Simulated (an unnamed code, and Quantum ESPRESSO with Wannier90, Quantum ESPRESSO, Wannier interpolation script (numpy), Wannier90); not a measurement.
**1 ML V on Ru(0001), fcc site, 1 substrate layers in the unnamed code and in Quantum ESPRESSO with Wannier90**

Aim: run one cell of 1 ML V on Ru(0001), fcc site, 1 substrate layers through two programs and see how far the Hall conductivities agree.

Calculated with the unnamed code, and Quantum ESPRESSO with Wannier90; PBE, plane waves, spinors with spin–orbit coupling; Wannier interpolation.

## 1. Set-up

The cell holds 2 atoms: 1 Ru and 1 V. Cell: a = 2.706 Å, b = 2.706 Å, c = 16.193 Å, α = 90.0°, β = 90.0°, γ = 120.0°. pseudomorphic film on the measured substrate lattice, hard-sphere layer spacings, unrelaxed, 14 A of vacuum. Vacuum lies along c.

 

## 2. SCF on spinors, the unnamed code

Without spin–orbit coupling the anomalous Hall conductivity of a collinear magnet vanishes, so the run uses two-component states. It also sets the energy scale for the windows of the Wannier step. With the coupling on, the direction of the moments lowers the symmetry and decides which components may be finite. A path through the zone is solved too, as a test for the model.

Starting order: parallel moments, majority spin along (0.00, 0.00, 1.00).

input.yaml reads:

```yaml
crystal:
  lattice:
    - [2.7058, 0.0, 0.0]
    - [-1.3529, 2.343292, 0.0]
    - [0.0, 0.0, 16.193458]
  atoms:
    - { symbol: Ru, position: [0.0, 0.0, 0.432273], spin: 1.5, spin_axis: [0.0, 0.0, 1.0] }
    - { symbol: V, position: [0.666667, 0.333333, 0.567727], spin: 1.5, spin_axis: [0.0, 0.0, 1.0] }
kpoints:
  mp_grid: { grid: [9, 9, 1] }
  band_path:
    path:
      - [0.0, 0.0, 0.0]
      - [0.499999963, 4.93e-08, 0.0]
      - [0.3333333087, 0.3333334073, 0.0]
      - [0.0, 0.0, 0.0]
    npoints: 15
scf:
  occupations: { method: fermi_dirac, width: 0.05 }
  n_extra_bands: 25
  max_iter: 120
hamiltonian:
  xc: pbe
  pseudopotentials: { kind: nc_fr }
magnetization:
  noncollinear: true
  spin_orbit: true
basis:
  ecutwfc: 910.0
output:
  write_bands: true
  eigenvalues: true
checkpoint:
  write: ck
```

Started as:

```bash
dft run input.yaml --threads 2 --pin off --max-ram 6144MiB --backend cpu --events-out ev --progress --plain --runs-dir out
```

Numbers of over 12 decimals in the logs are rounded to 6 here.

Log:

```text
[...]
k-point 0: bands = [... 25 lower, 0.7543, 1.0856, 1.6865, 1.7002, 2.0406, 2.2824, 2.3656, 2.7399, ... 21 higher]
  k-point 1: bands = [... 25 lower, 0.8338, 1.0420, 1.4233, 1.4592, 1.8563, 2.0206, 2.3097, 2.3382, ... 21 higher]
  k-point 2: bands = [... 25 lower, 1.2102, 1.3233, 1.6674, 1.7437, 1.9624, 2.0528, 2.2039, 2.3331, ... 21 higher]
  k-point 18: bands = [... 25 lower, 0.3565, 1.1893, 1.2198, 2.3094, 2.3134, 2.7555, 3.3052, 3.4284, ... 21 higher]
[key lines of the parts left out:]
SCF converged after 31 iterations
Magnetization: |M| = 1.3330 μB,  M = (+0.0000, +0.0000, +1.3330) μB
Free energy (F): -4756.607904 eV
Fermi energy:    2.041653 eV
```

Elapsed: 2 min, on 2 threads of Arm Neoverse V2, shared host; peak memory 1.1 GiB.

Read from the output:

```yaml
fermi_energy: 2.042 eV
magnetization: 1.333 μB
```

The run ends ferromagnetic; some typed moments changed sign, turned or fell under 0.15 μB.

The cutoff lies under the one recommended for these potentials, to save time; total energies need not be converged at it.

## 3. Wannier functions

Hall sums need up to millions of k-points, far too many to solve directly. Wannier functions carry the Hamiltonian from a coarse mesh to any point. States in the frozen window are kept exactly on the mesh, and the wide outer window gives the s and p orbitals states to project on.

Trial orbitals: Ru 5s, Ru 5p, Ru 4d, V 4s, V 4p and V 3d (36 spinor functions). The windows are counted from the Fermi energy of the run before: outer to 38.0 eV above it, frozen to 3.0 eV.

input.yaml, the sections that differ from step 2:

```yaml
kpoints:
  mp_grid: { grid: [9, 9, 1] }
checkpoint:
  read: ck
  post_process_only: true
output:
  wannier:
    kmesh: [6, 6, 1]
    projections:
      - { species: Ru, l: s, shell: 5 }
      - { species: Ru, l: p, shell: 5 }
      - { species: Ru, l: d, shell: 4 }
      - { species: V, l: s, shell: 4 }
      - { species: V, l: p, shell: 4 }
      - { species: V, l: d, shell: 3 }
    seedname: w
    disentanglement:
      window: [-4.11, 40.04]
      frozen_window: [-4.11, 5.04]
      conv_tol: 1.0e-07
      mix: 1.0
    minimise: true
    conv_tol: 1.0e-05
    max_iter: 1500
    write_tb: true
    ahc: { kmesh: [18, 18, 1], sigma_tolerance_s_per_cm: 10.0 }
# crystal, scf, hamiltonian, magnetization, basis: as in step 2
```

Log:

```text
[...]
Ru: the file doesn't list 5p, so it is added from the neutral free atom
V: the file doesn't list 4p, so it is added from the neutral free atom
[...]
Crystal: 2 atoms, lattice volume = 102.674 Å³
Basis set: ecut = 910 eV, 6487 PW (Γ)
Bands: 54, of which v1, the nominal top of the filled ones, is band 29 counted from 1 (28 counted from 0)
Symmetry: 3 space group operations + 3 with time reversal
[...]
WARN: <dir> 134 periodic images of 130 elements of H(R) lie 4.88e-4 to 1.95e-3 Å beyond their element's nearest image, near the 9.77e-4 Å window within which an element is shared among its images; whether they share it moves the interpolated H(k) by 1.0e-2 eV (Frobenius norm, root mean square over the Brillouin zone); at the model's own mesh points H(k) does not change
[key lines of the parts left out:]
Magnetization: |M| = 1.3330 μB,  M = (+0.0000, +0.0000, +1.3330) μB
Free energy (F): -4756.607904 eV
Fermi energy:    2.041653 eV
```

Run time: 8.8 min. Hardware: 2 threads; peak memory 2.4 GiB.

Numbers from this step:

```
gauge-invariant spread                         : 28.19 Å²
total spread                                   : 29.64 Å²
line searches of the spread                    : 36
subspace iterations                            : 2812
mean miss of frozen states between mesh points : 0.01020 eV
```

The run warns that some states missed the solver's threshold; the test on the path below shows whether that reached the model.

## 4. Sums over the zone

The Berry curvature peaks sharply where spin–orbit coupling splits states near the Fermi energy, so the sum is repeated on finer meshes, and a temperature smooths the occupation step.

A script picks the subspace from the projections, lowers the spread by a short descent, and takes spin and orbital operators from the orthonormalised projections. Pairs of states closer than 0.02 eV are damped in the spin and orbital sums (the key broadening serves the optics alone). Meshes are rounded to multiples of the Wannier mesh, and the results are averaged over the point group, which imposes its zeros and equalities. The tops of the windows are set anew from the energies on the Wannier mesh. The key l_leaves_out drops the listed p shells from the orbital operator. The cell holds 16.2 Å along the normal, vacuum included. Logs give S/cm of that cell; tables and results give the sheet's conductance, and components with a current or field along the normal have no meaning. The axis is that of the majority spin, which the programs print as a positive magnetization.

berry.in reads:

```
seed = w
model = projections
fermi_energy = 2.04165
temperature = 300
threads = 2
electrons = 13
moments = -0.000 0.000 -0.040  0.000 0.000 1.006
meshes = 54 54 1  114 114 1  168 168 1
reduce_mesh = true
outer_window = -4.11 40.01
frozen_window = -4.11 5.04
subspace_iterations = 15
spread_steps = 150
start = atomic
l_leaves_out = 2 5  # p shells of the metals
broadening = 0.1
plane = -0.5 -0.5 -0.0  1 0 0  0 1 0
plane_points = 61
node_window = 0.2
node_mesh = 14
tight_binding_limit = true
bands_file = bands.tsv
path = 0 0 0  0.49999996 4.93e-08 0  0.33333331 0.33333341 0  0 0 0
check_window = 1.5
```

Started as:

```bash
python berry.py berry.in
```

Log:

```text
Wannier interpolation of Berry-phase quantities

 bands 164, functions 36, k-points 36 (6 6 1), neighbours 8
 states in the outer window: 119 to 147; frozen: 20 to 26
 subspace: Omega_I = 31.5272 A^2 after 15 iterations; least singular value of the projections 1.02e-05; spread descent 150 steps; share on the trial orbitals 0.9572
 total spread 41.4994 A^2
   n      centre (A)                     spread (A^2)
   1    0.2617    0.7115    7.1414     1.5244
   2    0.0061    0.0589    7.0379     0.8658
   3    0.0262    0.0792    5.8246     1.3750
   4    0.0104    0.0342    5.8303     1.4271
   5   -0.7989    0.0229    6.9516     1.6294
   6    0.9293    0.0444    7.0254     1.7596
[...]
sums are averaged over 6 operations of the point group (3 with time reversal)
 Fermi level of the model for 13 electrons at 300 K: 2.0872 eV (+46 meV from the typed one)

 bands on the path within 1.5 eV of the Fermi level: miss against the run's own, r.m.s. 9.9 meV, largest 55 meV (940 levels)
 model ready after 16 s

 anomalous Hall conductivity at the Fermi level (S/cm)
   mesh            T = 0: yz          zx          xy    |  T: yz          zx          xy       seconds   points summed
   54   54    1          0.0         0.0       126.1  |         0.0         0.0        19.0       3.7      2916
  114  114    1          0.0         0.0      -151.0  |         0.0         0.0       -59.7       3.1      2520
  168  168    1          0.0         0.0       -54.6  |         0.0         0.0       -53.9       6.3      5220
 mesh 54 54 1: spin Hall z:xy x:yz y:zx      -6.4       7.6     -11.8; orbital    1904.9    -193.7     454.8; Nernst   0.000   0.000   0.872
 mesh 114 114 1: spin Hall z:xy x:yz y:zx      -0.3       6.6     -12.9; orbital    1915.0    -193.2     463.5; Nernst   0.000   0.000   1.173
 mesh 168 168 1: spin Hall z:xy x:yz y:zx       0.5       6.6     -13.1; orbital    1915.5    -193.1     465.7; Nernst   0.000   0.000   1.165
 without the off-diagonal position elements, mesh 114 114 1, at T:         0.0         0.0       -62.8
 largest part removed by the averaging on the shifted mesh 54 54 1 (noise of model and mesh): ahc 2, shc 53, ohc 88

 at the Fermi level, T = 300 K: states below 13.000, density of states 2.454 /eV a cell
 anomalous Nernst conductivity yz zx xy (A/(m K)):     0.000     0.000     1.165
 plasma energies xx yy zz (eV):    3.459    3.459    0.000
 spin moment of the model (muB):    0.000    0.000    1.408
 orbital moment about the atoms (muB):   0.0000   0.0000  -0.0319
 spin Hall conductivity ((hbar/e) S/cm); rows current, columns field
   x        57.7        0.0        0.0
             0.0      -57.7        6.6
             0.0       13.1        0.0
   y         0.0      -57.7       -6.6
           -57.7        0.0        0.0
           -13.1        0.0        0.0
   z         0.0        0.5        0.0
            -0.5        0.0        0.0
             0.0        0.0        0.0
 orbital (atom-centred) Hall conductivity ((hbar/e) S/cm); rows current, columns field
   x        52.2        0.0        0.0
             0.0      -52.2     -193.1
             0.0     -465.7        0.0
   y         0.0      -52.2      193.1
           -52.2        0.0        0.0
           465.7        0.0        0.0
   z         0.0     1915.5        0.0
         -1915.5        0.0        0.0
             0.0        0.0        0.0
 Berry curvature dipole D_ab:   0.0000  -0.0127   0.0000   0.0127   0.0000   0.0000   0.0000   0.0000   0.0000

[...]
curvature map on 61 x 61 points: largest |Omega| x y z (A^2)       15.9       19.9     1183.7

 touching points of neighbouring bands within 0.2 eV: 0 found (1 s; the search isn't exhaustive)
    k (fractional)              lower band  E-EF (eV)  Chern number

 done after 35 s
```

Elapsed: 35 s, on 2 threads; peak memory 0.61 GiB.

Counting electrons on the dense mesh moves the Fermi energy by +46 meV from the typed one; the mesh and smearing of the self-consistent run and the miss of the model all enter. All sums of the script use the moved value.

The model follows the run's bands within 1.5 eV of the Fermi energy to 9.9 meV r.m.s. and 55 meV at worst, inside the 50 and 400 meV that were set as limits.

On the meshes from coarse to fine the Hall conductance at 300 K reads 0.080, -0.250 and -0.225 e²/h. The last step changes it by about 11 %, so the sum is not converged.

On the meshes from coarse to fine the spin Hall component z:xy at 300 K reads -0.027, -0.001 and 0.002 (hbar/e) e²/h. The value is small, and the last step changes it by about 0.003.

T = 300 K, mesh [168, 168, 1]. Table of anomalous Hall conductivity, xy by shift of the Fermi energy, zero at the neutral filling:

shift of the Fermi energy (eV), anomalous Hall conductivity, xy (e²/h) and a bar from the least value:
```
    -1.50       0.77 ######################
    -1.40       0.31 #################
    -1.35       0.26 ################
    -1.25       0.48 ###################
    -1.20       1.03 #########################
    -1.10       0.99 ########################
    -1.00      -0.82 #####
    -0.95      -1.23 
    -0.85      -0.13 ############
    -0.75       0.21 ################
    -0.70       0.47 ###################
    -0.60       0.55 ###################
    -0.55       0.36 #################
    -0.45       0.95 ########################
    -0.35       1.52 ##############################
    -0.30       1.25 ###########################
    -0.20       0.63 ####################
    -0.10       0.34 #################
    -0.05       0.17 ###############
     0.00      -0.23 ###########
     0.05      -0.46 ########
     0.10      -0.62 #######
     0.20      -0.65 ######
     0.30      -0.59 #######
     0.35      -0.50 ########
     0.45      -0.59 #######
     0.55      -0.59 #######
     0.60      -0.36 #########
     0.70      -0.07 #############
     0.75      -0.66 ######
     0.85      -0.85 ####
     0.95      -0.38 #########
     1.00      -0.33 ##########
     1.10      -0.22 ###########
     1.20      -0.04 #############
     1.25      -0.09 ############
     1.35      -1.03 ##
     1.40      -1.03 ##
     1.50      -0.87 ####
```

T = 300 K, mesh [168, 168, 1]. Spin Hall conductivity, z:xy against shift of the Fermi energy, zero at the neutral filling:

| shift of the Fermi energy (eV) | spin Hall conductivity, z:xy ((hbar/e) e²/h) |
| --- | --- |
| -1.50 | -0.242 |
| -1.35 | 0.153 |
| -1.20 | -0.104 |
| -1.05 | -0.194 |
| -0.95 | 0.076 |
| -0.80 | 0.522 |
| -0.65 | 0.029 |
| -0.50 | 0.088 |
| -0.35 | 0.094 |
| -0.20 | -0.319 |
| -0.05 | -0.011 |
| 0.00 | 0.002 |
| 0.05 | 0.059 |
| 0.20 | 0.054 |
| 0.35 | -0.154 |
| 0.50 | -0.436 |
| 0.65 | -0.257 |
| 0.80 | -0.026 |
| 0.95 | -0.149 |
| 1.05 | -0.021 |
| 1.20 | 0 |
| 1.35 | 0.665 |
| 1.50 | 0.512 |

## 5. The state with spin–orbit coupling, Quantum ESPRESSO

The second program starts from the same cell and the same pattern of moments (typed as fractions of the valence charge, somewhat larger).

Starting order: parallel moments, majority spin along (0.00, 0.00, 1.00).

scf.in reads:

```
&control
  calculation = 'scf', prefix = 'w', outdir = './tmp', pseudo_dir = './pseudo'
/
&system
  ibrav = 0, nat = 2, ntyp = 2
  ecutwfc = 71
  occupations = 'smearing', smearing = 'fd', degauss = 0.003675
  nbnd = 55
  noncolin = .true., lspinorb = .true.
  starting_magnetization(1) = 0.141, angle1(1) = 0.0000, angle2(1) = 0.0000
  starting_magnetization(2) = 0.173, angle1(2) = 0.0000, angle2(2) = 0.0000
/
&electrons
  conv_thr = 1e-09, mixing_beta = 0.4, mixing_mode = 'plain', electron_maxstep = 100
/
CELL_PARAMETERS angstrom
 2.70580000 0.00000000 0.00000000
 -1.35290000 2.34329200 0.00000000
 0.00000000 0.00000000 16.19345800
ATOMIC_SPECIES
 Ru 1.0 Ru.upf
 V 1.0 V.upf
ATOMIC_POSITIONS crystal
 Ru 0.00000000 0.00000000 0.43227300
 V 0.66666700 0.33333300 0.56772700
K_POINTS automatic
 9 9 1 0 0 0
```

Started as:

```bash
OMP_NUM_THREADS=1 mpirun -n 2 pw.x -nk 2 -in scf.in > scf.out
```

Log:

```text
[excerpt: banner, timings and solver notes left out]
Program PWSCF v.7.5 starts
     bravais-lattice index     =            0
     lattice parameter (alat)  =       5.1132  a.u.
     unit-cell volume          =     692.8804 (a.u.)^3
     number of atoms/cell      =            2
     number of atomic types    =            2
     number of electrons       =        29.00
     number of Kohn-Sham states=           55
[...]
Called by *egterg:
     Called by h_psi:
     General routines
     Parallel routines
=------------------------------------------------------------------------------=
   JOB DONE.
=------------------------------------------------------------------------------=
=------------------------------------------------------------------------------=
   JOB DONE.
=------------------------------------------------------------------------------=
[key lines of the parts left out:]
total magnetization       =    -0.00     0.00     1.33 Bohr mag/cell
!    total energy              =    -349.60784774 Ry
the Fermi energy is     2.0422 ev
convergence has been achieved in  27 iterations
```

Numbers from this step:

```yaml
fermi_energy: 2.042 eV
magnetization: 0, 0, 1.33 μB
absolute_magnetization: 1.45 μB
```

The run ends ferromagnetic; some typed moments changed sign, turned or fell under 0.15 μB.

## 6. Non-self-consistent run

This interface needs every point of a uniform mesh, without symmetry, and many empty states for the outer window.

nscf.in reads:

```
&control
  calculation = 'nscf', prefix = 'w', outdir = './tmp', pseudo_dir = './pseudo', verbosity = 'low'
/
&system
  ibrav = 0, nat = 2, ntyp = 2
  ecutwfc = 71
  occupations = 'smearing', smearing = 'fd', degauss = 0.003675
  nbnd = 176
  noncolin = .true., lspinorb = .true.
  starting_magnetization(1) = 0.141, angle1(1) = 0.0000, angle2(1) = 0.0000
  starting_magnetization(2) = 0.173, angle1(2) = 0.0000, angle2(2) = 0.0000
  nosym = .true., noinv = .true.
/
&electrons
  conv_thr = 1e-09, mixing_beta = 0.4, mixing_mode = 'plain', electron_maxstep = 100, diago_full_acc = .true.
/
CELL_PARAMETERS angstrom
 2.70580000 0.00000000 0.00000000
 -1.35290000 2.34329200 0.00000000
 0.00000000 0.00000000 16.19345800
ATOMIC_SPECIES
 Ru 1.0 Ru.upf
 V 1.0 V.upf
ATOMIC_POSITIONS crystal
 Ru 0.00000000 0.00000000 0.43227300
 V 0.66666700 0.33333300 0.56772700
K_POINTS crystal
36
 0.0000000000 0.0000000000 0.0000000000 0.02777778
 0.0000000000 0.1666666667 0.0000000000 0.02777778
 0.0000000000 0.3333333333 0.0000000000 0.02777778
 ... (the rest of the uniform mesh)
```

Started as:

```bash
OMP_NUM_THREADS=1 mpirun -n 2 pw.x -nk 2 -in nscf.in > nscf.out
```

Log:

```text
[excerpt: banner, timings and solver notes left out]
[banner, memory and clock lines left out]
     bravais-lattice index     =            0
     lattice parameter (alat)  =       5.1132  a.u.
     unit-cell volume          =     692.8804 (a.u.)^3
     number of atoms/cell      =            2
     number of atomic types    =            2
     number of electrons       =        29.00
     number of Kohn-Sham states=          176
     kinetic-energy cutoff     =      71.0000  Ry
     charge density cutoff     =     284.0000  Ry
[...]
37.5835  37.8450  38.2003  38.2514  38.4176  38.4827  38.8670  38.9783
    39.0782  39.2789  39.8656  40.1113  40.1345  40.3494  40.3784  40.5917
    40.9234  41.2069  41.4883  41.5508  41.8096  41.8761  42.4836  42.6635
    42.6680  43.1177  43.2141  43.5008  43.9865  44.2361  44.2615  44.5567
    44.5805  45.0851  45.1520  45.3473  45.3812  45.6994  46.0220  46.3150
     the Fermi energy is     2.0078 ev
     (compare with:     2.0422 eV, computed in scf)
     XML data file, pseudopotentials, collected wavefunctions
```

## 7. Overlaps, projections and spin matrices

Overlaps between neighbouring points give spreads and the position operator; the spin matrices serve the spin current.

pw2wan.in reads:

```
&inputpp
  outdir = './tmp', prefix = 'w', seedname = 'w'
  write_mmn = .true., write_amn = .true., write_spn = .true., spn_formatted = .true.
/
```

Started as:

```bash
OMP_NUM_THREADS=1 mpirun -n 2 pw2wannier90.x -in pw2wan.in > pw2wannier90.out
```

Log:

```text
[excerpt: banner, timings and solver notes left out]
[banner, memory and clock lines left out]
     Reading nscf_save data
     ./tmp/w.save/
     IMPORTANT: XC functional enforced from input :
     Exchange-correlation= PBE
                           (   1   4   3   4   0   0   0)
     Any further DFT definition will be discarded
     Please, verify this is what you really want
     Reading collected, re-writing distributed wavefunctions
      Spin CASE ( non-collinear )
  Wannier mode is: standalone
  -----------------
  *** Reading nnkp
  -----------------
[...]
0.000000    0.000000    2.587015  1  1  1    1.000000
[... cut ...]
  *** Compute  A projections
  Number of local k points =       36
  AMN calculated
  ---------------
  *** Compute  M
  ---------------
  Number of local k points =       36
  MMN calculated
  ------------------
  *** Compute  Spin
  ------------------
  Number of local k points =       36
  SPIN calculated
  *** Orbital terms are not computed
  *** SHC terms are not computed
  ----------------
  *** Write bands
  ----------------
  *** Plot info is not printed
  *** Parity info is not printed
  ------------
  *** Stop pp
  ------------
     Internal routines:
     Internal routines:
```

[end of part 1 of 2]

[Logs and program files are shortened in this print: banners, set-up blocks, solver, clock and traceback lines can be left out without a mark of their own.]

[Logs are printed without paths, hosts, clocks, repeated set-up lines and the standing remarks that a program may print on its own settings, such as how far it seeks lower states.]

[Hosts, paths, dates, database ids (printed as entryN), source tags and the programs' standing remarks are cut or masked in the printed files.]

[Where a cell is said to come from a database of computed structures, the database is the Materials Project.]

[Lattice constants of own cells that a recipe calls measured were typed without a cited source.]
